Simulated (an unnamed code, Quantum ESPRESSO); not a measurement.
# Zr2CF2 MXene, 1 layer in a field-effect set-up, part 2 of 8

How rigid are the bands of Zr2CF2 MXene, 1 layer under field-effect doping?

Quantum ESPRESSO 7.5; plane-wave DFT, LDA, GBRV ultrasoft pseudopotentials; geometry by the unnamed code with PAW datasets.

So far: The starting structure; Relaxation with the unnamed code.

### Step 3. Self-consistent run: neutral sheet, no gate

The neutral sheet is the reference for densities and bands.

Level of this step: plane-wave DFT, LDA, GBRV ultrasoft pseudopotentials (Quantum ESPRESSO 7.5).

File g0.in:

```
&control
  prefix = 'g0'
  outdir = './out'
  pseudo_dir = './pseudo'
  calculation = 'scf'
  tprnfor = .true.
  tefield = .true.
  dipfield = .true.
/
&system
  ibrav = 0
  nat = 5
  ntyp = 3
  ecutwfc = 40
  ecutrho = 200
  occupations = 'smearing'
  smearing = 'fd'
  degauss = 0.004
  edir = 3
  emaxpos = 0.206122
  eopreg = 0.01
  eamp = 0.0
  nbnd = 27
/
&electrons
  conv_thr = 1e-07
  mixing_beta = 0.4
  electron_maxstep = 120
  mixing_mode = 'local-TF'
/
ATOMIC_SPECIES
  F   18.9984  f_lda_v1.4.uspp.F.UPF
  Zr  91.2240  zr_lda_v1.uspp.F.UPF
  C   12.0110  c_lda_v1.2.uspp.F.UPF
CELL_PARAMETERS angstrom
  3.30349860062807 0.00000000000000 0.00000000000000
  -1.65174930031404 2.86091370951025 0.00000000000000
  0.00000000000000 0.00000000000000 26.59068240360000
ATOMIC_POSITIONS crystal
  F   0.333333333333 0.666666666667 0.403620283929
  Zr  0.666666666667 0.333333333333 0.453705234510
  C   0.000000000000 -0.000000000000 0.500000000222
  Zr  0.333333333333 0.666666666667 0.546294765250
  F   0.666666666667 0.333333333333 0.596379716089
K_POINTS automatic
  12 12 1 0 0 0
```

On the command line:

```bash
$ OMP_NUM_THREADS=1 mpirun -n 4 pw.x -nk 4 -in g0.in > g0.out
```

Output:

```text
Program PWSCF v.7.5 starts
[citation notice left out]

     Parallel version (MPI & OpenMP), running on       4 processor cores
     Number of MPI processes:                 4
     Threads/MPI process:                     1

     MPI processes distributed on     1 nodes
[...]
Current dimensions of program PWSCF are:
     Max number of different atomic species (ntypx) = 10
     Max number of k-points (npk) =  40000
     Max angular momentum in pseudopotentials (lmaxx) =  4
     Presently no symmetry can be used with electric field

     K-points division:     npool     =       4
     Subspace diagonalization in iterative solution of the eigenvalue problem:
     a serial algorithm will be used

     G-vector sticks info
     --------------------
     sticks:   dense  smooth     PW     G-vecs:    dense   smooth      PW
     Sum         547     433    151                80801    58067   11379

     Using Slab Decomposition

     bravais-lattice index     =            0
     lattice parameter (alat)  =       6.2427  a.u.
     unit-cell volume          =    1695.9185 (a.u.)^3
     number of atoms/cell      =            5
     number of atomic types    =            3
     number of electrons       =        42.00
     number of Kohn-Sham states=           27
     kinetic-energy cutoff     =      40.0000  Ry
     charge density cutoff     =     200.0000  Ry
     scf convergence threshold =      1.0E-07
     mixing beta               =       0.4000
     number of iterations used =            8  local-TF  mixing
     Exchange-correlation= SLA  PZ   NOGX NOGC
                           (   1   1   0   0   0   0   0)

     celldm(1)=   6.242708  celldm(2)=   0.000000  celldm(3)=   0.000000
     celldm(4)=   0.000000  celldm(5)=   0.000000  celldm(6)=   0.000000

     crystal axes: (cart. coord. in units of alat)
               a(1) = (   1.000000   0.000000   0.000000 )
               a(2) = (  -0.500000   0.866025   0.000000 )
               a(3) = (   0.000000   0.000000   8.049249 )

     reciprocal axes: (cart. coord. in units 2 pi/alat)
               b(1) = (  1.000000  0.577350 -0.000000 )
               b(2) = (  0.000000  1.154701  0.000000 )
               b(3) = (  0.000000 -0.000000  0.124235 )

     PseudoPot. # 1 for F  read from file:
     ./pseudo/f_lda_v1.4.uspp.F.UPF
     Pseudo is Ultrasoft, Zval =  7.0
     Generated by new atomic code, or converted to UPF format
     Using radial grid of  799 points,  4 beta functions with:
                l(1) =   0
                l(2) =   0
                l(3) =   1
                l(4) =   1
     Q(r) pseudized with  8 coefficients,  rinner =    0.950   0.950   0.950

     PseudoPot. # 2 for Zr read from file:
     ./pseudo/zr_lda_v1.uspp.F.UPF
     Pseudo is Ultrasoft + core correction, Zval = 12.0
     Generated by new atomic code, or converted to UPF format
     Using radial grid of  887 points,  6 beta functions with:
                l(1) =   0
                l(2) =   0
                l(3) =   1
                l(4) =   1
                l(5) =   2
                l(6) =   2
     Q(r) pseudized with  6 coefficients,  rinner =    1.200   1.200   1.200
                                                       1.200   1.200

     PseudoPot. # 3 for C  read from file:
     ./pseudo/c_lda_v1.2.uspp.F.UPF
     Pseudo is Ultrasoft + core correction, Zval =  4.0
     Generated by new atomic code, or converted to UPF format
     Using radial grid of  721 points,  4 beta functions with:
                l(1) =   0
                l(2) =   0
                l(3) =   1
                l(4) =   1
     Q(r) pseudized with  8 coefficients,  rinner =    1.100   1.100   1.100

     atomic species   valence    mass     pseudopotential
     F                 7.00    18.99840     F ( 1.00)
     Zr               12.00    91.22400     Zr( 1.00)
     C                 4.00    12.01100     C ( 1.00)

     No symmetry found

   Cartesian axes

     site n.     atom                  positions (alat units)
         1        F      tau(   1) = (  -0.0000000   0.5773503   3.2488401  )
         2        Zr     tau(   2) = (   0.5000000   0.2886751   3.6519863  )
         3        C      tau(   3) = (   0.0000000   0.0000000   4.0246244  )
         4        Zr     tau(   4) = (  -0.0000000   0.5773503   4.3972625  )
         5        F      tau(   5) = (   0.5000000   0.2886751   4.8004088  )

     number of k points=    74  Fermi-Dirac smearing, width (Ry)=  0.0040
                       cart. coord. in units 2pi/alat
        k(    1) = (   0.0000000   0.0000000   0.0000000), wk =   0.0138889
        k(    2) = (   0.0000000   0.0962250   0.0000000), wk =   0.0277778
        k(    3) = (   0.0000000   0.1924501   0.0000000), wk =   0.0277778
        k(    4) = (   0.0000000   0.2886751   0.0000000), wk =   0.0277778
        k(    5) = (   0.0000000   0.3849002   0.0000000), wk =   0.0277778
        k(    6) = (   0.0000000   0.4811252   0.0000000), wk =   0.0277778
        k(    7) = (   0.0000000  -0.5773503   0.0000000), wk =   0.0138889
        k(    8) = (   0.0833333   0.0481125   0.0000000), wk =   0.0277778
        k(    9) = (   0.0833333   0.1443376   0.0000000), wk =   0.0277778
        k(   10) = (   0.0833333   0.2405626   0.0000000), wk =   0.0277778
[...]
k(   74) = (  -0.5000000  -0.8660254   0.0000000), wk =   0.0138889

     Dense  grid:    80801 G-vectors     FFT dimensions: (  30,  30, 240)

     Smooth grid:    58067 G-vectors     FFT dimensions: (  25,  25, 216)

     Initial potential from superposition of free atoms

     starting charge      41.9964, renormalised to      42.0000

     negative rho (up, down):  1.175E-01 0.000E+00

     Adding external electric field

     Computed dipole along edir(3) :
        Dipole               -0.0000 Ry au,         -0.0000 Debye
        Dipole field         -0.0000 Ry au,

        Potential amp.        0.0000 Ry
        Total length         49.7466 bohr

     Starting wfcs are   38 randomized atomic wfcs

     Self-consistent Calculation

     iteration #  1     ecut=    40.00 Ry     beta= 0.40
     Davidson diagonalization with overlap
     ethr =  1.00E-02,  avg # of iterations =  2.0

     negative rho (up, down):  1.161E-01 0.000E+00

     Adding external electric field

     Computed dipole along edir(3) :
[...]
estimated scf accuracy    <       0.00246964 Ry

     iteration # 13     ecut=    40.00 Ry     beta= 0.40
[...]
negative rho (up, down):  1.245E-01 0.000E+00

[...]
Dipole               -0.0979 Ry au,         -0.2489 Debye
[...]
total energy              =    -307.75722709 Ry
     estimated scf accuracy    <       0.00683194 Ry

     iteration # 14     ecut=    40.00 Ry     beta= 0.40
[...]
negative rho (up, down):  1.253E-01 0.000E+00

[...]
Dipole               -0.0487 Ry au,         -0.1238 Debye
[...]
total energy              =    -307.75791485 Ry
     estimated scf accuracy    <       0.00059857 Ry

[...]
iteration # 19     ecut=    40.00 Ry     beta= 0.40
[...]
negative rho (up, down):  1.213E-01 0.000E+00

[...]
Dipole                0.0018 Ry au,          0.0045 Debye
[...]
total energy              =    -307.75781517 Ry
     estimated scf accuracy    <       0.00002389 Ry

     iteration # 20     ecut=    40.00 Ry     beta= 0.40
[...]
negative rho (up, down):  1.208E-01 0.000E+00

[...]
Dipole                0.0034 Ry au,          0.0086 Debye
[...]
total energy              =    -307.75781480 Ry
     estimated scf accuracy    <       0.00001307 Ry

     iteration # 21     ecut=    40.00 Ry     beta= 0.40
[...]
negative rho (up, down):  1.204E-01 0.000E+00

[...]
Dipole               -0.0022 Ry au,         -0.0057 Debye
[...]
total energy              =    -307.75781532 Ry
     estimated scf accuracy    <       0.00000343 Ry

     iteration # 22     ecut=    40.00 Ry     beta= 0.40
[...]
negative rho (up, down):  1.203E-01 0.000E+00

[...]
Dipole               -0.0029 Ry au,         -0.0073 Debye
[...]
total energy              =    -307.75781542 Ry
     estimated scf accuracy    <       0.00000090 Ry

     iteration # 23     ecut=    40.00 Ry     beta= 0.40
[...]
negative rho (up, down):  1.203E-01 0.000E+00

[...]
Dipole               -0.0018 Ry au,         -0.0045 Debye
[...]
total energy              =    -307.75781563 Ry
     estimated scf accuracy    <       0.00000041 Ry

     iteration # 24     ecut=    40.00 Ry     beta= 0.40
[...]
negative rho (up, down):  1.203E-01 0.000E+00

[...]
Dipole               -0.0014 Ry au,         -0.0035 Debye
[...]
total energy              =    -307.75781563 Ry
     estimated scf accuracy    <       0.00000021 Ry

     iteration # 25     ecut=    40.00 Ry     beta= 0.40
[...]
negative rho (up, down):  1.203E-01 0.000E+00

[...]
Dipole               -0.0007 Ry au,         -0.0018 Debye
[...]
total energy              =    -307.75781562 Ry
     estimated scf accuracy    <       0.00000017 Ry

     iteration # 26     ecut=    40.00 Ry     beta= 0.40
[...]
negative rho (up, down):  1.204E-01 0.000E+00

[...]
Dipole               -0.0001 Ry au,         -0.0003 Debye
[...]
End of self-consistent calculation

          k = 0.0000 0.0000 0.0000 (  7289 PWs)   bands (ev):

   -49.1683 -49.0617 -27.9217 -27.3431 -26.9747 -26.9747 -26.8886 -26.8886
   -24.5317 -24.4114 -10.7078  -7.4467  -6.8145  -6.8145  -6.6933  -6.6933
    -6.6663  -4.0406  -2.8492  -2.8492   0.3415   0.3415   0.6314   1.9443
     2.3849   2.7396   2.7397

          k = 0.0000 0.0962 0.0000 (  7283 PWs)   bands (ev):

   -49.1617 -49.0582 -27.8937 -27.3711 -26.9997 -26.9916 -26.9582 -26.8930
   -24.5072 -24.4087 -10.6609  -7.3675  -6.9672  -6.8047  -6.7744  -6.6959
    -6.5310  -3.9695  -3.0385  -2.8654   0.0921   0.4880   0.6926   2.1222
     2.2630   2.5941   2.6985

          k = 0.0000 0.1925 0.0000 (  7237 PWs)   bands (ev):

   -49.1431 -49.0489 -27.8140 -27.4701 -27.1590 -27.0342 -27.0186 -26.9080
   -24.4542 -24.4058 -10.5396  -7.1947  -7.0629  -6.9570  -6.7851  -6.7062
    -6.4993  -3.8073  -3.4224  -2.8903  -0.4501   0.9050   0.9063   2.1535
     2.1899   2.7998   2.8638

          k = 0.0000 0.2887 0.0000 (  7243 PWs)   bands (ev):

   -49.1168 -49.0371 -27.7001 -27.6326 -27.3879 -27.0881 -27.0302 -26.9322
   -24.4139 -24.4055 -10.3865  -7.1878  -7.0879  -6.9210  -6.7772  -6.7247
    -6.6866  -3.7861  -3.5646  -2.8886  -1.0284   1.2777   1.5412   2.2339
     2.3348   3.0986   3.3716

          k = 0.0000 0.3849 0.0000 (  7239 PWs)   bands (ev):

   -49.0886 -49.0269 -27.8175 -27.6239 -27.5276 -27.1390 -27.0360 -26.9587
   -24.4251 -24.3863 -10.2382  -7.3415  -7.1400  -6.9093  -6.7971  -6.7385
    -6.7376  -3.9630  -3.3629  -2.8575  -1.5088   1.8529   2.3007   2.3189
     2.8326   3.5561   3.8794

          k = 0.0000 0.4811 0.0000 (  7261 PWs)   bands (ev):

   -49.0657 -49.0217 -27.9504 -27.7469 -27.4216 -27.1749 -27.0536 -26.9789
   -24.4386 -24.3844 -10.1216  -7.5425  -7.3242  -6.8271  -6.7942  -6.7461
    -6.6875  -4.0689  -3.1787  -2.8222  -1.8221   2.3554   2.6219   3.0158
     3.3658   3.9731   4.1896

[...]
the Fermi energy is     0.1767 ev

!    total energy              =    -307.75781562 Ry
     estimated scf accuracy    <       0.00000004 Ry
     smearing contrib. (-TS)   =      -0.00100319 Ry
     internal energy E=F+TS    =    -307.75681243 Ry

     The total energy is F=E-TS. E is the sum of the following terms:
     one-electron contribution =   -3289.93162869 Ry
     hartree contribution      =    1648.13857548 Ry
     xc contribution           =     -57.45108998 Ry
     ewald contribution        =    1391.48733076 Ry
     electric field correction =       0.00000000 Ry

     convergence has been achieved in  26 iterations

     negative rho (up, down):  1.204E-01 0.000E+00

     Forces acting on atoms (cartesian axes, Ry/au):

     atom    1 type  1   force =     0.00000005    0.00000005    0.02464702
     atom    2 type  2   force =     0.00000020    0.00000008   -0.00109078
     atom    3 type  3   force =    -0.00000001    0.00000005   -0.00000725
     atom    4 type  2   force =    -0.00000027   -0.00000018    0.00111639
     atom    5 type  1   force =     0.00000002    0.00000001   -0.02466538

     Total force =     0.034904     Total SCF correction =     0.000463

[...]
=------------------------------------------------------------------------------=
   JOB DONE.
=------------------------------------------------------------------------------=
```

This step gave:

```
free energy                          : -4187.2584 eV
energy at zero smearing              : -4187.2516 eV
Fermi energy                         : 0.1767 eV
dipole along the normal              : -6.25e-5 e·Å
valence top, on the run's zero       : 0.5848 eV
conduction bottom, on the run's zero : 0.05601 eV
```

By band count these two levels touch or overlap: there is no gap, and they are no band edges.

The run needed 26 iterations to bring the estimated error under 1e-07 Ry.

### Step 4. Valence density

plot_num = 0 writes the valence density.

File g0.rho.in:

```
&inputpp
  prefix = 'g0'
  outdir = './out'
  filplot = 'g0.rho.dat'
  plot_num = 0
/
```

On the command line:

```bash
$ OMP_NUM_THREADS=1 mpirun -n 4 pp.x -in g0.rho.in > g0.rho.out
```

Output:

```text
[banner, memory and clock lines left out]
Program POST-PROC v.7.5 starts

          URL

     ./out/g0.save/

     IMPORTANT: XC functional enforced from input :
     Exchange-correlation= PZ
                           (   1   1   0   0   0   0   0)
     Any further DFT definition will be discarded
     Please, verify this is what you really want

     negative rho (up, down):  1.204E-01 0.000E+00

     Adding external electric field

     Computed dipole along edir(3) :
        Dipole               -0.0001 Ry au,         -0.0003 Debye
        Dipole field         -0.0000 Ry au,

        Potential amp.        0.0001 Ry
        Total length         49.7466 bohr

     Calling punch_plot, plot_num =   0
     Writing data to file  g0.rho.dat
     Message from routine chdens:
     namelist plot not found or invalid, exiting
```

Read from the output:

| Item | Value |
| --- | --- |
| electrons by integration | 42.00 e |

The valence density, planar mean oscillates, so the rows of the table below give means over windows of 1.55 Å about each position, cut where the curve ends. Its maxima inside the range that stand out by 2 % of the span (Å: e/Å³): 10.7: 0.977, 11.9: 0.868, 12.3: 0.905, 14.3: 0.905, 14.7: 0.868, 15.8: 0.977. Its minima: 11.3: 0.472, 12.1: 0.845, 13.3: 0.521, 14.5: 0.845, 15.3: 0.472.

Mean over planes. Table of valence density, planar mean by z; means over each step:

z (Å), valence density, planar mean (e/Å³) and a bar:
```
     6.98      0.000 
     8.53      0.001 
    10.08      0.333 #############
    11.63      0.741 ##############################
    13.18      0.593 ########################
    14.73      0.745 ##############################
    16.28      0.451 ##################
    17.83      0.003 
    19.38      0.000
```

Valence density in the ca plane at fractional y = 0.333, with atoms of Zr and F within 0.2 Å of it. It is the smooth field of the valence electrons, not physical close to the nuclei.

Ten steps, logarithmic in the rise over the least value, from '0' (0 e/Å³) to '9' (11 e/Å³), each cell a mean:
```
00000000000000001134554322222344210000000000
00000000000000000147776322112578520000000000
00000000000000000257067321113699731000000000
00000000000000000257676322113689631000000000
00000000000000001136764322222355410000000000
00000000000000011223333333332222100000000000
00000000000000012222223333343211000000000000
00000000000000012221223333443210000000000000
00000000000000011222223333333211100000000000
```
Columns run along c (16.0 Å, from fractional 0.18 to 0.78 of the cell), rows up along a (3.3 Å). Atoms in or near the plane, at fractional coordinates: Zr at (0.45, 0.67), F at (0.60, 0.67).

### Step 5. Potential by pp.x

The neutral sheet's potential is written as the reference.

File g0.pot.in:

```
&inputpp
  prefix = 'g0'
  outdir = './out'
  filplot = 'g0.pot.dat'
  plot_num = 11
/
```

On the command line:

```bash
$ OMP_NUM_THREADS=1 mpirun -n 4 pp.x -in g0.pot.in > g0.pot.out
```

(Continued in part 3 of 8.)

[Logs are printed without paths, hosts, clocks, repeated set-up lines and the standing remarks that a program may print on its own settings, such as how far it seeks lower states.]

[Hosts, paths, dates, database ids (printed as entryN), source tags and the programs' standing remarks are cut or masked in the printed files.]

[Maps of the electrostatic potential energy from the unnamed code leave out the sawtooth potential of an applied field or a dipole correction, so their vacuum need not be flat; planar profiles and work functions include it.]
